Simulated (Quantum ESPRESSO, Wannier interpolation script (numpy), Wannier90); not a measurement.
# Spin Hall response of 2H TaSe2 monolayer, part 2 of 3

Wanted: a Wannier model of 2H TaSe2 monolayer with spin–orbit coupling and its spin Hall conductivity.

Quantum ESPRESSO and Wannier90; PBE, plane waves, spinors with spin–orbit coupling; Wannier interpolation.

So far. Step 3 (Relaxation): Over 6 geometries the lattice constant goes from 3.479 to 3.463 Å and the thickness between the outer atoms from 3.34 to 3.36 Å; the total force ends at 0.0069 eV/Å. Step 4 (The state with spin–orbit coupling): The run, held to time reversal, converged; its Fermi energy lies at 1.07 eV on this program's zero.

### 8. Subspace and localisation

Level of this step: PBE plane-wave DFT on spinors with spin-orbit coupling, PseudoDojo norm-conserving fully relativistic potentials; Wannier functions (Wannier90).

Wannier90 first disentangles the subspace, then fixes the gauge.

Input file w.win:

```
num_wann = 28
num_bands = 94
exclude_bands = 1-28
dis_win_max = 21.96
dis_froz_max = 4.07
dis_num_iter = 200
dis_conv_tol = 1e-7
dis_mix_ratio = 0.8
num_iter = 200
conv_tol = 1e-6
conv_window = 4
num_print_cycles = 50
guiding_centres = true
spinors = true
spn_formatted = true
write_u_matrices = true
begin projections
f=0.000000,0.000000,0.500000:s;d
f=0.333333,0.666667,0.600234:s;p
f=0.333333,0.666667,0.399766:s;p
end projections
begin unit_cell_cart
ang
 3.46288978 0.00000000 0.00000000
 -1.73144489 2.99895052 0.00000000
 0.00000000 0.00000000 16.76000000
end unit_cell_cart
begin atoms_frac
Ta 0.00000000 0.00000000 0.50000000
Se 0.33333333 0.66666667 0.60023374
Se 0.33333333 0.66666667 0.39976626
end atoms_frac
mp_grid = 5 5 1
begin kpoints
 0.0000000000 0.0000000000 0.0000000000
 0.0000000000 0.2000000000 0.0000000000
 0.0000000000 0.4000000000 0.0000000000
 ... (the rest of the uniform mesh)
end kpoints
```

Launch:

```sh
OMP_NUM_THREADS=1 mpirun -n 4 wannier90.x w > wannier90.out
```

The log of the run:

```text
[excerpt: banners, tables of k-points and intermediate centres left out]
                                    SYSTEM
                                    ------
                              Lattice Vectors (Ang)
                    a_1     3.462890   0.000000   0.000000
                    a_2    -1.731445   2.998951   0.000000
                    a_3     0.000000   0.000000  16.760000
                   Unit Cell Volume:     174.05319  (Ang^3)
                        Reciprocal-Space Vectors (Ang^-1)
                    b_1     1.814434   1.047564  -0.000000
                    b_2     0.000000   2.095128   0.000000
                    b_3     0.000000  -0.000000   0.374892
 *----------------------------------------------------------------------------*
 |   Site       Fractional Coordinate          Cartesian Coordinate (Ang)     |
 +----------------------------------------------------------------------------+
 | ta   1   0.00000   0.00000   0.50000   |    0.00000   0.00000   8.38000    |
 | se   1   0.33333   0.66667   0.60023   |   -0.00000   1.99930  10.05992    |
 | se   2   0.33333   0.66667   0.39977   |   -0.00000   1.99930   6.70008    |
 *----------------------------------------------------------------------------*
                                ------------
                                K-POINT GRID
                                ------------
             Grid size =  5 x  5 x  1      Total points =   25
 *---------------------------------- MAIN ------------------------------------*
 |  Number of Wannier Functions               :                28             |
 |  Number of Objective Wannier Functions     :                28             |
[... cut ...]
[... further iterations ...]
    100    -0.137E-02     0.0536066081       42.5107434589       1.54  <-- CONV
    150    -0.390E-02     0.1286890308       42.3193486814       1.82  <-- CONV
    200    -0.312E-03     0.0231018388       42.2518943960       2.10  <-- CONV
 Final State
  WF centre and spread    1  ( -0.250844,  0.143047, -8.380000 )     2.03126207
  WF centre and spread    2  ( -0.250848,  0.143056, -8.380000 )     2.03124875
  WF centre and spread    3  ( -0.000865,  0.001593, -8.380000 )     1.93602293
  WF centre and spread    4  ( -0.000862,  0.001591, -8.380000 )     1.93600923
  WF centre and spread    5  (  0.000006,  0.029824,  8.380000 )     1.23826736
  WF centre and spread    6  (  0.000006,  0.029824,  8.380000 )     1.23826689
  WF centre and spread    7  (  0.000282, -0.030227,  8.380000 )     1.23890840
  WF centre and spread    8  (  0.000282, -0.030227,  8.380000 )     1.23890793
  WF centre and spread    9  (  0.000498, -0.291498, -8.380000 )     2.02687930
  WF centre and spread   10  (  0.000497, -0.291498, -8.380000 )     2.02687772
  WF centre and spread   11  (  0.250819,  0.146985, -8.380000 )     2.03610458
  WF centre and spread   12  (  0.250821,  0.146979, -8.380000 )     2.03613123
  WF centre and spread   13  (  0.146636,  2.104437, -6.217123 )     1.35997417
  WF centre and spread   14  (  0.146645,  2.104446, -6.217127 )     1.35997270
  WF centre and spread   15  (  0.006693,  1.478059, -6.805139 )     1.30270759
  WF centre and spread   16  (  0.006702,  1.478058, -6.805133 )     1.30270746
  WF centre and spread   17  ( -0.485586,  2.182649, -6.807139 )     1.30538573
  WF centre and spread   18  ( -0.485591,  2.182638, -6.807131 )     1.30538592
  WF centre and spread   19  (  0.327849,  2.229097, -7.057232 )     1.34118404
  WF centre and spread   20  (  0.327836,  2.229099, -7.057242 )     1.34118641
  WF centre and spread   21  (  0.146636,  2.104436,  6.217122 )     1.35997426
  WF centre and spread   22  (  0.146645,  2.104446,  6.217127 )     1.35997273
  WF centre and spread   23  (  0.006693,  1.478059,  6.805139 )     1.30270761
  WF centre and spread   24  (  0.006702,  1.478058,  6.805133 )     1.30270747
  WF centre and spread   25  ( -0.485586,  2.182650,  6.807139 )     1.30538572
  WF centre and spread   26  ( -0.485591,  2.182639,  6.807131 )     1.30538592
  WF centre and spread   27  (  0.327849,  2.229097,  7.057231 )     1.34118390
  WF centre and spread   28  (  0.327836,  2.229099,  7.057242 )     1.34118638
  Sum of centres and spreads ( -0.017839, 31.976416,-33.520000 )    42.25189440
         Spreads (Ang^2)       Omega I      =    36.226283409
        ================       Omega D      =     0.039123646
                               Omega OD     =     5.986487341
    Final Spread (Ang^2)       Omega Total  =    42.251894396
 Writing checkpoint file w.chk... done
 *---------------------------------------------------------------------------*
 |                               PLOTTING                                    |
 *---------------------------------------------------------------------------*
 *===========================================================================*
 *===========================================================================*
 All done: wannier90 exiting
```

This step gave:

| Item | Value |
| --- | --- |
| gauge-invariant spread | 36.23 Å² |
| diagonal spread | 0.03912 Å² |
| off-diagonal spread | 5.986 Å² |
| total spread | 42.25 Å² |

### 9. Check of the interpolation

Before any sum the model is held against the path.

Input file w.win:

```
(the same file with)
geninterp = true
```

Launch:

```sh
OMP_NUM_THREADS=1 postw90.x w > geninterp.out
```

The log of the run:

```text
[excerpt: banners, tables of k-points and intermediate centres left out]
                                    SYSTEM
                                    ------
                              Lattice Vectors (Ang)
                    a_1     3.462890   0.000000   0.000000
                    a_2    -1.731445   2.998951   0.000000
                    a_3     0.000000   0.000000  16.760000
                   Unit Cell Volume:     174.05319  (Ang^3)
                        Reciprocal-Space Vectors (Ang^-1)
                    b_1     1.814434   1.047564  -0.000000
                    b_2     0.000000   2.095128   0.000000
                    b_3     0.000000  -0.000000   0.374892
 *----------------------------------------------------------------------------*
 |   Site       Fractional Coordinate          Cartesian Coordinate (Ang)     |
 +----------------------------------------------------------------------------+
 | ta   1   0.00000   0.00000   0.50000   |    0.00000   0.00000   8.38000    |
 | se   1   0.33333   0.66667   0.60023   |   -0.00000   1.99930  10.05992    |
 | se   2   0.33333   0.66667   0.39977   |   -0.00000   1.99930   6.70008    |
 *----------------------------------------------------------------------------*
 *-------------------------------- POSTW90 -----------------------------------*
 |  Number of Wannier Functions               :                28             |
 |  Number of electrons per state             :                 1             |
 |  Scissor shift applied to conduction bands :             0.000             |
 |  Number of valence bands                   :       not defined             |
 |  Fermi energy (eV)                         :             0.000             |
 |  Output verbosity (1=low, 5=high)          :                 1             |
[... cut ...]
 *----------------------------------------------------------------------------*
 *----------------------------------------------------------------------------*
 *------------------------Generic Band Interpolation--------------------------*
 |  Compute Properties at given k-points      :                 T             |
 |  Calculate band gradients                  :                 F             |
 |  Write data into a single file             :                 T             |
 *----------------------------------------------------------------------------*
 *---------------------------------- K-MESH ----------------------------------*
 +----------------------------------------------------------------------------+
 |                    Distance to Nearest-Neighbour Shells                    |
 |                    ------------------------------------                    |
 |          Shell             Distance (Ang^-1)          Multiplicity         |
 |          -----             -----------------          ------------         |
 +----------------------------------------------------------------------------+
 | The b-vectors are chosen automatically                                     |
 | The following shells are used:                       1,  2                 |
 +----------------------------------------------------------------------------+
 |                        Shell   # Nearest-Neighbours                        |
 |                        -----   --------------------                        |
 |                          1               2                                 |
 |                          2               6                                 |
 +----------------------------------------------------------------------------+
 | Completeness relation is fully satisfied [Eq. (B1), PRB 56, 12847 (1997)]  |
 +----------------------------------------------------------------------------+
 |                  b_k Vectors (Ang^-1) and Weights (Ang^2)                  |
 |                  ----------------------------------------                  |
 |            No.         b_k(x)      b_k(y)      b_k(z)        w_b           |
 |            ---        --------------------------------     --------        |
 +----------------------------------------------------------------------------+
 |                           b_k Directions (Ang^-1)                          |
 |                           -----------------------                          |
 |            No.           x           y           z                         |
 |            ---        --------------------------------                     |
 +----------------------------------------------------------------------------+
 Reading restart information from file w.chk :
 written on   at 00:41:03 ... done
 *---------------------------------------------------------------------------*
 |                      Generic Band Interpolation routines                  |
 *---------------------------------------------------------------------------*
 |                                All done.                                  |
 *---------------------------------------------------------------------------*
 *===========================================================================*
 *===========================================================================*
 All done: postw90 exiting
```

Wannier model against the run's bands. The electronic bands at the labelled points (eV, zero at the Fermi level; # counts the bands kept):

```
  point     #9    #10    #11    #12    #13    #14   #15   #16
      Γ  -1.09  -1.09  -0.76  -0.76   0.67   0.67  2.99  2.99
halfway  -1.54  -1.54  -1.22  -1.21  -0.16  -0.16  2.63  2.64
      M  -1.65  -1.65  -0.94  -0.93  -0.29  -0.29  2.98  2.98
halfway  -2.44  -2.31  -1.62  -1.61   0.03   0.32  2.65  2.83
      K  -2.93  -2.71  -1.79  -1.74   0.46   0.85  2.07  2.08
halfway  -1.90  -1.66  -1.11  -0.96  -0.22   0.00  2.25  2.41
      Γ  -1.09  -1.09  -0.76  -0.76   0.67   0.67  2.99  2.99
```

The same for DFT:

| point | #9 | #10 | #11 | #12 | #13 | #14 | #15 | #16 |
| --- | --- | --- | --- | --- | --- | --- | --- | --- |
| Γ | -1.09 | -1.09 | -0.76 | -0.76 | 0.67 | 0.67 | 2.99 | 2.99 |
| M | -1.65 | -1.65 | -0.96 | -0.96 | -0.36 | -0.36 | 3.00 | 3.00 |
| K | -2.90 | -2.66 | -1.81 | -1.75 | 0.45 | 0.83 | 2.08 | 2.09 |
| Γ | -1.09 | -1.09 | -0.76 | -0.76 | 0.67 | 0.67 | 2.99 | 2.99 |

Numbers from this step:

* miss along the path near the Fermi energy, r.m.s.: 0.0272 eV
* miss along the path near the Fermi energy, largest: 0.0793 eV

[end of part 2 of 3]

[Logs and program files are shortened in this print: banners, set-up blocks, solver, clock and traceback lines can be left out without a mark of their own.]

[Logs are printed without paths, hosts, clocks, repeated set-up lines and the standing remarks that a program may print on its own settings, such as how far it seeks lower states.]

[Hosts, paths, dates, database ids (printed as entryN), source tags and the programs' standing remarks are cut or masked in the printed files.]

[Where a cell is said to come from a database of computed structures, the database is the Materials Project.]

[Lattice constants of own cells that a recipe calls measured were typed without a cited source.]

[This study's Quantum ESPRESSO runs used version 7.5.]
